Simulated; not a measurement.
**Simulated STM of Pd(100)-(3x1) missing row**

Aim: Tersoff-Hamann images and vacuum spectra of Pd(100)-(3x1) missing row.

Method: plane-wave DFT, PBE, built-in PAW, in the first sound run; inputs show where later runs differ.

### 1. The starting structure

The cell holds 11 atoms: 11 Pd. Its edges and angles: a = 8.252 Å, b = 2.751 Å, c = 22.835 Å, α = 90.0°, β = 90.0°, γ = 90.0°. Vacuum lies along c.

### 2. Relaxation

The structure is relaxed first, because levels and dipoles at a surface follow the positions of the outer atoms.

The input, input.yaml:

```yaml
crystal:
  lattice:
    - [8.2519361364, 0.0, 0.0]
    - [0.0, 2.7506453788, 0.0]
    - [0.0, 0.0, 22.835]
  atoms:
    - { symbol: Pd, position: [0.16666667, 0.5, 0.3722356032] }
    - { symbol: Pd, position: [0.5, 0.5, 0.3722356032] }
    - { symbol: Pd, position: [0.83333333, 0.5, 0.3722356032] }
    - { symbol: Pd, position: [0.0, 0.0, 0.4574118677] }
    - { symbol: Pd, position: [0.33333333, 0.0, 0.4574118677] }
    - { symbol: Pd, position: [0.66666667, 0.0, 0.4574118677] }
    - { symbol: Pd, position: [0.16666667, 0.5, 0.5425881323] }
    - { symbol: Pd, position: [0.5, 0.5, 0.5425881323] }
    - { symbol: Pd, position: [0.83333333, 0.5, 0.5425881323] }
    - { symbol: Pd, position: [0.0, 0.0, 0.6277643968] }
    - { symbol: Pd, position: [0.33333333, 0.0, 0.6277643968] }
kpoints:
  mp_grid: { grid: [4, 10, 1] }
hamiltonian:
  xc: pbe
scf:
  occupations: { method: fermi_dirac, width: 0.1 }
  convergence: { dr2_threshold: 1.0e-08 }
efield:
  axis: 3
  dipole_correction: true
  ramp_position: 0.97
  ramp_width: 0.06
relax:
  f_tol: 0.015
  max_steps: 90
  constraints: [{ sites: [0, 1, 2, 3, 4, 5] }]
output:
  write_potential: true
  write_density: true
  volumetric_format: npy
```

Run with:

```console
$ dft run input.yaml --threads 4 --pin off --max-ram 6144MiB --backend cpu --events-out ev --progress --plain --runs-dir out
```

Numbers of over 12 decimals in the logs are rounded to 6 here.

Output:

```text
Engine: dft, aarch64-unknown-linux-gnu
Pseudopotentials: kind: paw
Pseudopotential: Pd, paw, valence charge 18, recommended cutoff 420 eV (normal), Pd.paw
Functional definition: PBE
  parameter kappa = 0.804
  parameter beta = 0.066725
  exchange = pbe_x(kappa = kappa, mu = beta*pi^2/3)
  correlation = pbe_c(beta = beta)
Crystal: 11 atoms, lattice volume = 518.312 Å³
Basis set: ecut = 420 eV, 10171 PW (Γ), exchange–correlation on 120×40×320 points (8 copies of the dense FFT grid, shifted against one another)
Bands: 119, of which v1, the nominal top of the filled ones, is band 99 counted from 1 (98 counted from 0)
Symmetry: 4 space group operations
Space group: Pmm2 (ITA 25), of the structure as read, at distance tolerance 8.0e-5 Å
k-points: 18 of 40
Non-local potential: Pd, projectors of the file, l = 0: 2, l = 1: 2, l = 2: 2, l = 3: 1
PAW form: soft (Blöchl's): semilocal exchange-correlation on the pseudo side does not see the compensation charge
PAW one-centre angular grid: Pd, 590 points (default); XC on 64 Gauss nodes
Initial density: superposition of atomic densities (neutral atoms: chi_scale 0, normalization atom), corrected by the library's trained network
Initial wavefunctions: pseudopotential atomic-orbital guess
Functional: x = pbe(κ = 0.804, μ = 0.219515), c = pbe(β = 0.066725)
SCF iter   1: F=—  HF=-76697.067539 eV  |F-HF|=—  |Δ(HF+E_count)|=         —  Δρ=7.28e-3  dr2=1.55e0  ethr=1.77e-3  p=0.016 e·Å  D=5.59e-3 V/Å  ΔV_dip=-0.13 eV  dr2_dipole=8.86e-2  V_vac-E_F(+/−)=4.65/4.78 eV  ⟨swp⟩=8.1  Hψ=9178  notcnv=0  defer=69
efield: sawtooth ramp at fractional position 0.9700 (set: `efield.ramp_position`, or a place that a band, a saddle search or an elastic batch's reference lends), width 0.0600; the density the first Hamiltonian is built on has a dipole p = 0.016 e·Å; the dipole correction subtracts the counter field D = 5.59e-3 V/Å, which shifts the + side's vacuum level by -0.13 eV against the − side's; the planar-averaged density in the ramp window peaks in size at 9.9e-6 e/Å³
preconditioner: auto → LDOS  [metal: Δε(μ)=0.024 eV  Ē_g=6.437 eV  σ=0.100 eV  W_gap=0.06  n_scr=84 (ndim 8)  ℏωp=17.1 eV  f_vac=0.621  D(μ)=22.27/eV (n_scr^D=192)  β→1.0]
SCF iter   2: F=—  HF=-76697.048706 eV  |F-HF|=—  |Δ(HF+E_count)|=   1.88e-2  Δρ=6.28e-3  dr2=2.82e-1  ethr=7.81e-4  p=0.033 e·Å  D=1.15e-2 V/Å  ΔV_dip=-0.26 eV  dr2_dipole=3.20e-3  V_vac-E_F(+/−)=4.86/5.12 eV  ⟨swp⟩=2.7  Hψ=2988  notcnv=0  defer=118
SCF iter   3: F=—  HF=-76697.016523 eV  |F-HF|=—  |Δ(HF+E_count)|=   3.22e-2  Δρ=2.42e-3  dr2=1.49e-1  ethr=1.42e-4  p=0.028 e·Å  D=9.60e-3 V/Å  ΔV_dip=-0.22 eV  dr2_dipole=3.58e-3  V_vac-E_F(+/−)=4.81/5.03 eV  ⟨swp⟩=2.0  Hψ=3200  notcnv=0  defer=118
SCF iter   4: F=—  HF=-76697.011116 eV  |F-HF|=—  |Δ(HF+E_count)|=   5.41e-3  Δρ=9.84e-4  dr2=9.47e-3  ethr=7.50e-5  p=0.030 e·Å  D=1.05e-2 V/Å  ΔV_dip=-0.24 eV  dr2_dipole=8.06e-5  V_vac-E_F(+/−)=4.85/5.09 eV  ⟨swp⟩=1.0  Hψ=2024  notcnv=0  defer=118
SCF iter   5: F=—  HF=-76697.011448 eV  |F-HF|=—  |Δ(HF+E_count)|=   3.32e-4  Δρ=3.98e-4  dr2=2.15e-3  ethr=4.78e-6  p=0.030 e·Å  D=1.05e-2 V/Å  ΔV_dip=-0.24 eV  dr2_dipole=2.32e-4  V_vac-E_F(+/−)=4.85/5.09 eV  ⟨swp⟩=2.0  Hψ=2804  notcnv=0  defer=118
SCF iter   6: F=—  HF=-76697.011657 eV  |F-HF|=—  |Δ(HF+E_count)|=   2.10e-4  Δρ=1.63e-4  dr2=3.55e-4  ethr=1.08e-6  p=0.030 e·Å  D=1.04e-2 V/Å  ΔV_dip=-0.24 eV  dr2_dipole=1.67e-5  V_vac-E_F(+/−)=4.85/5.09 eV  ⟨swp⟩=1.9  Hψ=2412  notcnv=0  defer=118
SCF iter   7: F=—  HF=-76697.011675 eV  |F-HF|=—  |Δ(HF+E_count)|=   1.73e-5  Δρ=7.20e-5  dr2=7.95e-5  ethr=1.79e-7  p=0.030 e·Å  D=1.03e-2 V/Å  ΔV_dip=-0.24 eV  dr2_dipole=3.39e-6  V_vac-E_F(+/−)=4.85/5.09 eV  ⟨swp⟩=1.8  Hψ=2250  notcnv=0  defer=118
SCF iter   8: F=—  HF=-76697.011790 eV  |F-HF|=—  |Δ(HF+E_count)|=   1.15e-4  Δρ=3.37e-5  dr2=1.15e-5  ethr=4.01e-8  p=0.030 e·Å  D=1.03e-2 V/Å  ΔV_dip=-0.24 eV  dr2_dipole=1.68e-8  V_vac-E_F(+/−)=4.85/5.09 eV  ⟨swp⟩=1.7  Hψ=2209  notcnv=0  defer=118
SCF iter   9: F=—  HF=-76697.011534 eV  |F-HF|=—  |Δ(HF+E_count)|=   2.56e-4  Δρ=1.29e-5  dr2=2.10e-6  ethr=5.78e-9  p=0.030 e·Å  D=1.03e-2 V/Å  ΔV_dip=-0.24 eV  dr2_dipole=1.95e-7  V_vac-E_F(+/−)=4.85/5.09 eV  ⟨swp⟩=2.0  Hψ=2687  notcnv=0  defer=115
SCF iter  10: F=—  HF=-76697.011534 eV  |F-HF|=—  |Δ(HF+E_count)|=   5.25e-7  Δρ=5.84e-6  dr2=3.47e-7  ethr=1.06e-9  p=0.030 e·Å  D=1.03e-2 V/Å  ΔV_dip=-0.24 eV  dr2_dipole=3.50e-9  V_vac-E_F(+/−)=4.85/5.09 eV  ⟨swp⟩=1.9  Hψ=2669  notcnv=0  defer=112
SCF iter  11: F=—  HF=-76697.011535 eV  |F-HF|=—  |Δ(HF+E_count)|=   1.44e-7  Δρ=2.82e-6  dr2=7.68e-8  ethr=1.75e-10  p=0.030 e·Å  D=1.03e-2 V/Å  ΔV_dip=-0.24 eV  dr2_dipole=2.19e-10  V_vac-E_F(+/−)=4.85/5.09 eV  ⟨swp⟩=2.0  Hψ=2673  notcnv=0  defer=112
SCF iter  12: F=—  HF=-76697.011535 eV  |F-HF|=—  |Δ(HF+E_count)|=   6.97e-8  Δρ=1.48e-6  dr2=3.02e-8  ethr=3.88e-11  p=0.030 e·Å  D=1.03e-2 V/Å  ΔV_dip=-0.24 eV  dr2_dipole=7.54e-10  V_vac-E_F(+/−)=4.85/5.09 eV  ⟨swp⟩=1.7  Hψ=2257  notcnv=0  defer=112
SCF iter  13: F=-76697.011535 eV  HF=-76697.011535 eV  |F-HF|=6.72e-9  |Δ(HF+E_count)|=   2.80e-8  Δρ=6.10e-7  dr2=4.29e-9  ethr=5.05e-12  p=0.030 e·Å  D=1.03e-2 V/Å  ΔV_dip=-0.24 eV  dr2_dipole=7.07e-11  V_vac-E_F(+/−)=4.85/5.09 eV  ⟨swp⟩=7.6  Hψ=12953  notcnv=0
SCF 1 converged in 13 iterations: F = -76697.011535 eV  dr2 = 4.29e-9
  greatest PAW one-centre occupation: 0.999 electrons in one spin orbital (limit 2), on the Pd atom at site 10 (counted from 0), in its partial waves of l = 0
relax step   1: F+E_penalty+E_count = -76697.01153462 eV  Δ(F+E_penalty+E_count) = +0.000e0 eV  max|allowed force component| = 4.433e-1 eV/Å  Δτ_max = 0.0000 Å  (13 SCF iters, accepted)
Initial density: handed on by an earlier stage of this run
Initial wavefunctions: those handed on with the density
iter 1 solved again at ethr=1.59e-4 eV; its pass at ethr=3.10e-3 eV (dr2=3.14e-1 eV) is discarded
SCF iter   1: F=—  HF=-76697.108856 eV  |F-HF|=—  |Δ(HF+E_count)|=         —  Δρ=6.06e-3  dr2=2.75e-1  ethr=1.59e-4  p=0.030 e·Å  D=1.03e-2 V/Å  ΔV_dip=-0.24 eV  dr2_dipole=3.80e-2  V_vac-E_F(+/−)=4.86/5.10 eV  ⟨swp⟩=1.9  Hψ=7299  notcnv=0  defer=117
[...]
greatest PAW one-centre occupation: 0.999 electrons in one spin orbital (limit 2), on the Pd atom at site 9 (counted from 0), in its partial waves of l = 0
relax step   2: F+E_penalty+E_count = -76697.07210492 eV  Δ(F+E_penalty+E_count) = -6.057e-2 eV  max|allowed force component| = 1.025e-1 eV/Å  Δτ_max = 0.1133 Å  (12 SCF iters, accepted)
SCF iter   1: F=—  HF=-76697.075692 eV  |F-HF|=—  |Δ(HF+E_count)|=         —  Δρ=1.31e-3  dr2=1.63e-2  ethr=5.34e-5  p=0.027 e·Å  D=9.31e-3 V/Å  ΔV_dip=-0.21 eV  dr2_dipole=2.55e-3  V_vac-E_F(+/−)=4.88/5.09 eV  ⟨swp⟩=3.0  Hψ=3958  notcnv=0  defer=117
efield: sawtooth ramp at fractional position 0.9700 (set: `efield.ramp_position`, or a place that a band, a saddle search or an elastic batch's reference lends), width 0.0600; the density the first Hamiltonian is built on has a dipole p = 0.027 e·Å; the dipole correction subtracts the counter field D = 9.31e-3 V/Å, which shifts the + side's vacuum level by -0.21 eV against the − side's; the planar-averaged density in the ramp window peaks in size at 2.0e-6 e/Å³
preconditioner: auto → LDOS  [metal: Δε(μ)=0.005 eV  Ē_g=6.526 eV  σ=0.100 eV  W_gap=0.01  n_scr=84 (ndim 8)  ℏωp=17.1 eV  f_vac=0.620  D(μ)=22.14/eV (n_scr^D=192)  β→1.0]
SCF iter   2: F=—  HF=-76697.075400 eV  |F-HF|=—  |Δ(HF+E_count)|=   2.92e-4  Δρ=8.27e-4  dr2=8.27e-3  ethr=8.23e-6  p=0.024 e·Å  D=8.30e-3 V/Å  ΔV_dip=-0.19 eV  dr2_dipole=1.17e-3  V_vac-E_F(+/−)=4.91/5.10 eV  ⟨swp⟩=2.0  Hψ=3572  notcnv=0  defer=117
SCF iter   3: F=—  HF=-76697.074103 eV  |F-HF|=—  |Δ(HF+E_count)|=   1.30e-3  Δρ=3.27e-4  dr2=1.43e-3  ethr=4.18e-6  p=0.027 e·Å  D=9.35e-3 V/Å  ΔV_dip=-0.21 eV  dr2_dipole=9.46e-5  V_vac-E_F(+/−)=4.88/5.10 eV  ⟨swp⟩=2.0  Hψ=3151  notcnv=0  defer=117
SCF iter   4: F=—  HF=-76697.073916 eV  |F-HF|=—  |Δ(HF+E_count)|=   1.87e-4  Δρ=1.19e-4  dr2=1.09e-4  ethr=7.22e-7  p=0.027 e·Å  D=9.28e-3 V/Å  ΔV_dip=-0.21 eV  dr2_dipole=7.56e-6  V_vac-E_F(+/−)=4.89/5.10 eV  ⟨swp⟩=2.1  Hψ=3023  notcnv=0  defer=117
SCF iter   5: F=—  HF=-76697.073891 eV  |F-HF|=—  |Δ(HF+E_count)|=   2.46e-5  Δρ=3.57e-5  dr2=2.01e-5  ethr=5.49e-8  p=0.026 e·Å  D=9.22e-3 V/Å  ΔV_dip=-0.21 eV  dr2_dipole=1.85e-6  V_vac-E_F(+/−)=4.89/5.10 eV  ⟨swp⟩=2.0  Hψ=3005  notcnv=0  defer=117
SCF iter   6: F=—  HF=-76697.073972 eV  |F-HF|=—  |Δ(HF+E_count)|=   8.13e-5  Δρ=1.99e-5  dr2=4.84e-6  ethr=1.02e-8  p=0.026 e·Å  D=9.22e-3 V/Å  ΔV_dip=-0.21 eV  dr2_dipole=5.61e-9  V_vac-E_F(+/−)=4.89/5.10 eV  ⟨swp⟩=1.5  Hψ=2038  notcnv=0  defer=117
SCF iter   7: F=—  HF=-76697.073684 eV  |F-HF|=—  |Δ(HF+E_count)|=   2.88e-4  Δρ=9.33e-6  dr2=1.13e-6  ethr=2.45e-9  p=0.026 e·Å  D=9.20e-3 V/Å  ΔV_dip=-0.21 eV  dr2_dipole=1.67e-9  V_vac-E_F(+/−)=4.89/5.10 eV  ⟨swp⟩=1.7  Hψ=2238  notcnv=0  defer=117
SCF iter   8: F=—  HF=-76697.073685 eV  |F-HF|=—  |Δ(HF+E_count)|=   2.82e-7  Δρ=3.25e-6  dr2=1.30e-7  ethr=5.71e-10  p=0.026 e·Å  D=9.19e-3 V/Å  ΔV_dip=-0.21 eV  dr2_dipole=2.10e-9  V_vac-E_F(+/−)=4.89/5.10 eV  ⟨swp⟩=1.9  Hψ=2404  notcnv=0  defer=117
SCF iter   9: F=—  HF=-76697.073685 eV  |F-HF|=—  |Δ(HF+E_count)|=   1.21e-7  Δρ=1.28e-6  dr2=1.80e-8  ethr=6.55e-11  p=0.026 e·Å  D=9.20e-3 V/Å  ΔV_dip=-0.21 eV  dr2_dipole=3.72e-10  V_vac-E_F(+/−)=4.89/5.10 eV  ⟨swp⟩=2.0  Hψ=2750  notcnv=0  defer=117
SCF iter  10: F=-76697.073685 eV  HF=-76697.073685 eV  |F-HF|=6.66e-9  |Δ(HF+E_count)|=   3.98e-8  Δρ=5.85e-7  dr2=4.62e-9  ethr=5.05e-12  p=0.026 e·Å  D=9.20e-3 V/Å  ΔV_dip=-0.21 eV  dr2_dipole=1.55e-13  V_vac-E_F(+/−)=4.89/5.10 eV  ⟨swp⟩=8.2  Hψ=12612  notcnv=0
SCF 3 converged in 10 iterations: F = -76697.073685 eV  dr2 = 4.62e-9
relax step   3: F+E_penalty+E_count = -76697.07368494 eV  Δ(F+E_penalty+E_count) = -1.580e-3 eV  max|allowed force component| = 5.207e-3 eV/Å  Δτ_max = 0.0198 Å  (10 SCF iters, accepted)
NSCF: frozen V_eff on 18 k-points
the band table was solved once a step of the walk had ended and its energy, with any forces and stress, was formed, with the checks that follow a solve (11345 applications of the Hamiltonian). They found nothing against the state; the energy, forces and stress were not computed again (output.eigenvalues in the input reference)
WARN: The output density's exchange-correlation potential varies sharply where the density is thin. Do not read a vacuum level from v_tot or v_xc, or from such a field of the output density. On a cell that repeats whose density bears no net charge and no dipole along the vacuum's axis use v_es (v_loc + v_h of the components); under efield.dipole_correction with no amplitude use v_es + v_field, which holds any externa [...]
SCF converged after 10 iterations
Free energy (F): -76697.073685 eV
Harris-Foulkes:  -76697.073685 eV  (|F-HF|=6.66e-9)
Internal energy: -76696.371349 eV  (E = F + TS)
E sigma→0 (E₀):  -76696.722517 eV
Entropy (-TS):   -0.702336 eV (-63.849 meV/atom)
Fermi energy:    2.775986 eV
Dipole field:    D = 0.009197 V/Å  (p = 0.026344 e·Å, saw-weighted, corrected)
Work function:   Φ+ = 4.8888 eV   Φ− = 5.0988 eV
Levels:          The Fermi level and band energies are counted from a zero that moves with the ramp; work functions are not
--- Per-component energies (eV) ---
  E_band       = -4812.705390
  E_kinetic    = 5647.733360
  E_local      = -296630.933131  (includes V_loc(G=0)·N_el)
  E_nonlocal   = 2395.063833
  E_hartree    = 144860.869308
  E_xc         = -1847.222922
  E_vxc        = -2316.151787  (∫ρ·V_xc dr)
  E_paw        = -41256.957719  (= ΣΔE_a)
  E_vpaw       = -3630.617562  (= ΣTr[D̂ρ^β])
  E_aug_tail   = 0.002398  (compensation charges beyond the density's cutoff)
  E_efield     = 0.000121  (sawtooth field / dipole correction)
  E_vefield    = 0.451135  (∫n·V_field dr)
  E_ewald      = 110135.073403
  E_smearing   = -0.702336  (= −TS)
  E_closure    = 0.000000  (closes the sum)
  Σ components = -76697.073685   (vs F -76697.073685, Δ=0.00e0)
--- Forces (eV/Å), atoms counted from 1 ---
  atom   1  Pd     0.00000000     0.00000000    -0.20590944
  atom   2  Pd    -0.01479747     0.00000000    -0.19409924
  atom   3  Pd     0.01479747     0.00000000    -0.19409924
  atom   4  Pd    -0.19839834     0.00000000     0.11887709
  atom   5  Pd     0.19839834     0.00000000     0.11887709
  atom   6  Pd     0.00000000     0.00000000     0.34958164
  atom   7  Pd     0.00000000     0.00000000    -0.00147149
  atom   8  Pd    -0.00054251     0.00000000    -0.00108302
  atom   9  Pd     0.00054251     0.00000000    -0.00108302
  atom  10  Pd    -0.00038130     0.00000000     0.00520713
  atom  11  Pd     0.00038130     0.00000000     0.00520713
  max |Σ_I F_I| component: 4.64e-6 eV/Å
--- Band table (eV; the first three rows and the last of 18) ---
  k-point 0: bands = [... 95 lower, 2.4012, 2.4540, 2.6343, 2.6841, 2.6950, 2.6972, 2.7608, 2.8122, ... 16 higher]
  k-point 1: bands = [... 95 lower, 2.3292, 2.4705, 2.4816, 2.6023, 2.6461, 2.6615, 2.7632, 2.7754, ... 16 higher]
  k-point 2: bands = [... 95 lower, 2.3303, 2.3606, 2.5831, 2.5869, 2.6920, 2.7074, 2.8439, 2.9392, ... 16 higher]
  k-point 17: bands = [... 95 lower, 2.9701, 3.1132, 3.2004, 3.4163, 5.5915, 5.6688, 5.6758, 5.7587, ... 16 higher]
--- Relaxed structure (3 steps of the walk, 3 accepted, 0 SCFs on fresh bases) ---
  F+E_penalty+E_count = -76697.07368494 eV   max|allowed force component| = 5.207e-3 eV/Å
  atoms:
    - { symbol: Pd, position: [0.166667, 0.500000, 0.372236] }
    - { symbol: Pd, position: [0.500000, 0.500000, 0.372236] }
    - { symbol: Pd, position: [0.833333, 0.500000, 0.372236] }
    - { symbol: Pd, position: [1.6666666607429385e-9, 0.0, 0.457412] }
    - { symbol: Pd, position: [0.333333, 0.0, 0.457412] }
    - { symbol: Pd, position: [0.666667, 0.0, 0.457412] }
    - { symbol: Pd, position: [0.166667, 0.500000, 0.542257] }
    - { symbol: Pd, position: [0.505926, 0.500000, 0.546655] }
    - { symbol: Pd, position: [0.827408, 0.500000, 0.546655] }
    - { symbol: Pd, position: [0.00391679, 0.0, 0.628107] }
    - { symbol: Pd, position: [0.329417, 0.0, 0.628107] }
```

It took 81 s on 4 threads of Arm Neoverse V2, shared host; peak memory 1.7 GiB.

Step by step:

```
step  energy less that of the first step (eV)  largest force component (eV/Å)
   1                                   0.0000                          0.4433
   2                                  -0.0606                          0.1025
   3                                  -0.0621                          0.0052
```

Forces are held to the 4 operations that the run works with; a distortion that breaks them can't arise in this run.

The atoms that moved most (Å):

| atom | dx | dy | dz | length |
| --- | --- | --- | --- | --- |
| Pd8 | 0.049 | 0.000 | 0.093 | 0.105 |
| Pd9 | -0.049 | 0.000 | 0.093 | 0.105 |
| Pd10 | 0.032 | 0.000 | 0.008 | 0.033 |
| Pd11 | -0.032 | 0.000 | 0.008 | 0.033 |
| Pd7 | 0.000 | 0.000 | -0.008 | 0.008 |

This step gave:

| Item | Value |
| --- | --- |
| energy at zero smearing | -76696.7225 eV |
| work function, upper face | 4.889 eV |
| work function, lower face | 5.099 eV |
| dipole along the normal | 0.02634 e·Å |
| step between the vacuum levels | -0.2100 eV |

The relaxation took 3 steps and lowered the energy by 0.062 eV; the largest force on the free atoms ends at 0.0052 eV/Å.

The work function of the upper face is 4.89 eV.

(Continued in part 2 of 3.)

[Logs are printed without paths, hosts, clocks, repeated set-up lines and the standing remarks that a program may print on its own settings, such as how far it seeks lower states.]

[Hosts, paths, dates, database ids (printed as entryN), source tags and the programs' standing remarks are cut or masked in the printed files.]
